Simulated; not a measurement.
# Hf(0001) / 1 layer Zr(0001) / Hf(0001): conductance against the plane-wave cutoff, part 2 of 2

A convergence study of Hf(0001) / 1 layer Zr(0001) / Hf(0001) over the plane-wave cutoff.

unnamed code; plane-wave DFT, PBE, PAW files; ballistic transport by layer matching (Landauer), zero bias.

So far: The starting structure; Rung 1; Rung 2; Rung 3; Rung 4; Rung 5.

### 7. Rung 6

This rung of a ladder sets the plane-wave cutoff to 420 eV.

Contents of input.yaml:

```yaml
crystal:
  lattice:
    - [3.1967, 0.0, 0.0]
    - [-1.59835, 2.7684234083, 0.0]
    - [0.0, 0.0, 25.3907502685]
  atoms:
    - { symbol: Hf, position: [0.3333333333, 0.6666666667, 0.0497996312] }
    - { symbol: Hf, position: [0.6666666667, 0.3333333333, 0.1493988937] }
    - { symbol: Hf, position: [0.3333333333, 0.6666666667, 0.2489981561] }
    - { symbol: Hf, position: [0.6666666667, 0.3333333333, 0.3485974186] }
    - { symbol: Zr, position: [0.3333333333, 0.6666666667, 0.4502003688] }
    - { symbol: Hf, position: [0.6666666667, 0.3333333333, 0.5518033189] }
    - { symbol: Hf, position: [0.3333333333, 0.6666666667, 0.6514025814] }
    - { symbol: Hf, position: [0.6666666667, 0.3333333333, 0.7510018439] }
    - { symbol: Hf, position: [0.3333333333, 0.6666666667, 0.8506011063] }
    - { symbol: Hf, position: [0.6666666667, 0.3333333333, 0.9502003688] }
kpoints:
  mp_grid: { grid: [11, 11, 2] }
hamiltonian:
  xc: pbe
scf:
  occupations: { method: fermi_dirac, width: 0.1 }
output:
  transmission:
    leads: [[0, 2]]
    kmesh: [18, 18]
    e_range: [-0.27, 0.27]
    de: 0.036
basis:
  ecutwfc: 420
```

Started as:

```
dft run input.yaml --threads 4 --pin off --max-ram 8192MiB --backend cpu --events-out ev --progress --plain --runs-dir out
```

Numbers of over 12 decimals in the logs are rounded to 6 here.

What it wrote:

```text
[...]
Crystal: 10 atoms, lattice volume = 224.704 Å³
Basis set: ecut = 420 eV, 4453 PW (Γ)
Bands: 148, of which v1, the nominal top of the filled ones, is band 123 counted from 1 (122 counted from 0)
Symmetry: 12 space group operations
[...]
k-points: 32 of 242 (time reversal used)
[...]
SCF iter   1: F=—  HF=-145676.233196 eV  |F-HF|=—  |Δ(HF+E_count)|=         —  Δρ=3.41e-3  dr2=1.30e-1  ethr=1.77e-3  ⟨swp⟩=4.6  Hψ=13540  notcnv=0  defer=41
[...]
SCF iter   8: F=-145676.232096 eV  HF=-145676.232096 eV  |F-HF|=9.69e-8  |Δ(HF+E_count)|=   3.12e-7  Δρ=4.42e-6  dr2=5.97e-8  ethr=4.07e-11  ⟨swp⟩=6.9  Hψ=19240  notcnv=0
SCF 1 converged in 8 iterations: F = -145676.232096 eV  dr2 = 5.97e-8
[...]
transmission: 133 of 1258 steps passed
transmission: 253 of 1258 steps passed
[...]
transmission: 1258 of 1258 steps passed
SCF converged after 8 iterations
Free energy (F): -145676.232096 eV
[...]
Internal energy: -145675.940927 eV  (E = F + TS)
E sigma→0 (E₀):  -145676.086511 eV
Entropy (-TS):   -0.291169 eV (-29.117 meV/atom)
Fermi energy:    19.267758 eV
[...]
--- Band table (eV; the first three rows and the last of 32) ---
  k-point 0: bands = [... 119 lower, 19.9542, 20.1658, 20.1658, 20.2503, 20.2503, 20.2741, 20.2741, 20.3008, ... 21 higher]
  k-point 1: bands = [... 119 lower, 19.9919, 20.1024, 20.1618, 20.1618, 20.2367, 20.2367, 20.3001, 20.3001, ... 21 higher]
  k-point 2: bands = [... 119 lower, 19.6219, 19.8208, 19.9036, 19.9141, 20.0405, 20.0817, 20.3507, 20.3924, ... 21 higher]
  k-point 31: bands = [... 119 lower, 17.9503, 17.9879, 18.1623, 18.2399, 19.0584, 19.0744, 19.2424, 19.2896, ... 21 higher]
--- Transmission ---
  basis      : 85 plane waves across, 34 finite elements along
  points     : 37, standing for a mesh of 18 x 18
[...]
filled         : 24.4 meV under the level at which it is neutral
    channels       : 6.481481e-1 a spin
[...]
slowest decay  : 0.0130 /Å at (0.2222, 0.2222)
  junction   : crystal 0 to crystal 0, -0.70 to 19.63 Å
    transmission   : 5.839500e-1 a spin
[...]
resistance     : 2.0073e-4 Ω µm² beyond half of each lead's own
```

Run time: 58 s. Hardware: 4 threads of Arm Neoverse V2, shared host; peak memory 1.4 GiB.

Numbers from this step:

- free energy: -145676.2321 eV
- energy at zero smearing: -145676.0865 eV
- Fermi energy: 19.27 eV
- cell area: 8.850 Å²
- step of the lead's potential: 5.1 meV
- ballistic conductance of the lead: 5.72e14 S/m²
- estimated errors of the lead's conductance: 0, 12.4, 2.4 % (band edges, k-mesh, distance from neutral)
- lead conductance per cell: 0.6529 G₀
- conductance of the junction: 5.13e14 S/m²
- junction conductance per cell: 0.5858 G₀
- estimated errors of the junction's conductance: 0.6, 0.9, 12.8, 2.4, 2.2 % (energy step, band edges, k-mesh, leads' steps, distance from neutral)
- area resistance that the stack adds (contact term taken off, spin by spin): 0.2007 fΩ m²

Per spin. The transmission, zone mean by energy, zero at the Fermi level:

| energy (eV) | transmission, zone mean |
| --- | --- |
| -0.270 | 0.426 |
| -0.234 | 0.481 |
| -0.198 | 0.555 |
| -0.162 | 0.603 |
| -0.126 | 0.633 |
| -0.090 | 0.609 |
| -0.054 | 0.540 |
| -0.018 | 0.565 |
| 0.018 | 0.584 |
| 0.054 | 0.618 |
| 0.090 | 0.617 |
| 0.126 | 0.663 |
| 0.162 | 0.728 |
| 0.198 | 0.678 |
| 0.234 | 0.728 |
| 0.270 | 0.789 |

The lead's potential steps by 5.1 meV from period to period, small in itself. The program estimates the junction's conductance to 13 % from the k-mesh, 2.2 % from the leads' distance from neutral and 2.4 % from their steps.

### 8. Rung 7

This rung of a ladder sets the plane-wave cutoff to 500 eV.

input.yaml, as its differences from that of step 7:

```diff
@@ -29,2 +29,2 @@
 basis:
-  ecutwfc: 420
+  ecutwfc: 500
```

What it wrote:

```text
[...]
Crystal: 10 atoms, lattice volume = 224.704 Å³
Basis set: ecut = 500 eV, 5703 PW (Γ)
Bands: 148, of which v1, the nominal top of the filled ones, is band 123 counted from 1 (122 counted from 0)
Symmetry: 12 space group operations
[...]
k-points: 32 of 242 (time reversal used)
[...]
--- Transmission ---
  basis      : 91 plane waves across, 36 finite elements along
  points     : 37, standing for a mesh of 18 x 18
[...]
filled         : 24.4 meV under the level at which it is neutral
    channels       : 6.481481e-1 a spin
[...]
slowest decay  : 0.0134 /Å at (0.2222, 0.2222)
  junction   : crystal 0 to crystal 0, -0.70 to 19.63 Å
    transmission   : 5.838112e-1 a spin
[...]
resistance     : 2.0090e-4 Ω µm² beyond half of each lead's own
[key lines of the parts left out:]
SCF converged after 9 iterations
Free energy (F): -145676.241370 eV
Fermi energy:    19.267325 eV
```

Wall time 77 s (4 threads); peak memory 1.7 GiB.

Numbers from this step:

| Property | Result |
| --- | --- |
| free energy | -145676.2414 eV |
| energy at zero smearing | -145676.0958 eV |
| junction conductance per cell | 0.5857 G₀ |
| estimated errors of the junction's conductance | 0.4, 0.8, 12.8, 2.4, 2.2 % (energy step, band edges, k-mesh, leads' steps, distance from neutral) |
| area resistance that the stack adds (contact term taken off, spin by spin) | 0.2009 fΩ m² |

Per spin. The transmission, zone mean by energy, zero at the Fermi level:

| energy (eV) | transmission, zone mean |
| --- | --- |
| -0.270 | 0.425 |
| -0.234 | 0.481 |
| -0.198 | 0.555 |
| -0.162 | 0.603 |
| -0.126 | 0.633 |
| -0.090 | 0.609 |
| -0.054 | 0.540 |
| -0.018 | 0.565 |
| 0.018 | 0.584 |
| 0.054 | 0.618 |
| 0.090 | 0.616 |
| 0.126 | 0.663 |
| 0.162 | 0.728 |
| 0.198 | 0.677 |
| 0.234 | 0.727 |
| 0.270 | 0.789 |

The conductance of the junction is 5.1e14 S/m², 0.0097 % under the 5.1e14 S/m² of the last finished run, within the error estimates, leads' steps apart, of 13 and 13 %.

### 9. Rung 8

This rung of a ladder sets the plane-wave cutoff to 600 eV.

input.yaml, as its differences from that of step 8:

```diff
@@ -29,2 +29,2 @@
 basis:
-  ecutwfc: 500
+  ecutwfc: 600
```

What it wrote:

```text
[...]
Crystal: 10 atoms, lattice volume = 224.704 Å³
Basis set: ecut = 600 eV, 7505 PW (Γ)
Bands: 148, of which v1, the nominal top of the filled ones, is band 123 counted from 1 (122 counted from 0)
Symmetry: 12 space group operations
[...]
k-points: 32 of 242 (time reversal used)
[...]
--- Transmission ---
  basis      : 109 plane waves across, 38 finite elements along
  points     : 37, standing for a mesh of 18 x 18
[...]
filled         : 24.5 meV under the level at which it is neutral
    channels       : 6.481481e-1 a spin
[...]
slowest decay  : 0.0135 /Å at (0.2222, 0.2222)
  junction   : crystal 0 to crystal 0, -0.70 to 19.63 Å
    transmission   : 5.837991e-1 a spin
[...]
resistance     : 2.0092e-4 Ω µm² beyond half of each lead's own
[key lines of the parts left out:]
SCF converged after 9 iterations
Free energy (F): -145676.243161 eV
Fermi energy:    19.267246 eV
```

Run time: 1.9 min. Hardware: 4 threads; peak memory 2.2 GiB; 6.9 min of CPU time.

Numbers from this step:

- free energy: -145676.2432 eV
- energy at zero smearing: -145676.0976 eV
- estimated errors of the junction's conductance: 0.4, 0, 12.8, 2.4, 2.2 % (energy step, band edges, k-mesh, leads' steps, distance from neutral)

The conductance of the junction is 5.1e14 S/m², 0 % under the 5.1e14 S/m² of the last finished run, within the error estimates, leads' steps apart, of 13 and 13 %.

### 10. All levels side by side

Times are for 4 threads of Arm Neoverse V2, shared host. The runs compared:

| no. | rung (eV) | conductance of the junction (S/m²) | area resistance that the stack adds (contact term taken off, spin by spin) (fΩ m²) | time | memory (GiB) |
| --- | --- | --- | --- | --- | --- |
| 1 | 420 | 5.13e14 | 0.2007 | 58 s | 1.4 |
| 2 | 500 | 5.13e14 | 0.2009 | 77 s | 1.7 |
| 3 | 600 | 5.13e14 | 0.2009 | 1.9 min | 2.2 |

The runs together. Transmission, zone mean, 420 = 500 = 600 against energy, zero at the Fermi level:

| energy (eV) | transmission, zone mean, 420 = 500 = 600 |
| --- | --- |
| -0.270 | 0.426 |
| -0.234 | 0.481 |
| -0.198 | 0.555 |
| -0.162 | 0.603 |
| -0.126 | 0.633 |
| -0.090 | 0.609 |
| -0.054 | 0.540 |
| -0.018 | 0.565 |
| 0.018 | 0.584 |
| 0.054 | 0.618 |
| 0.090 | 0.617 |
| 0.126 | 0.663 |
| 0.162 | 0.728 |
| 0.198 | 0.678 |
| 0.234 | 0.728 |
| 0.270 | 0.789 |

### 11. What came out

```json
{
  "conductance, plane-wave cutoff 420": "0.5129×10¹⁵ S/m²",
  "conductance, plane-wave cutoff 500": "0.5128×10¹⁵ S/m²",
  "conductance, plane-wave cutoff 600": "0.5128×10¹⁵ S/m²"
}
```

What this shows: Over the ladder the conductance spans 83 %. Distance from the last rung (600, 1.9 min): 150: 83 % in 24 s; 200: 8.0 % in 29 s; 250: 0.55 % in 33 s; 300: 0.12 % in 40 s; 360: 0.039 % in 54 s; 420: 0.0098 % in 58 s; 500: 0 % in 77 s. From 250 on, every rung lies within 2 % of the last, at 30 % of its time. That rung is coarser than advised, so other results of it aren't to be trusted. The area resistance, a difference of two terms and so more sensitive, spans 0.201 to 0.201 fΩ m² over the rungs at advised settings. The last rung is a reference, not a proven limit, and errors from the settings that all rungs share don't show in this ladder. Spin-orbit coupling is left out, which matters for Hf. Among the rungs at advised settings, the program's error estimate for the conductance, leads' steps apart, is near 13 %. Zr(0001) is compressed by 1.1 % in plane to fit Hf(0001).

[Logs are printed without paths, hosts, clocks, repeated set-up lines and the standing remarks that a program may print on its own settings, such as how far it seeks lower states.]

[Hosts, paths, dates, database ids (printed as entryN), source tags and the programs' standing remarks are cut or masked in the printed files.]
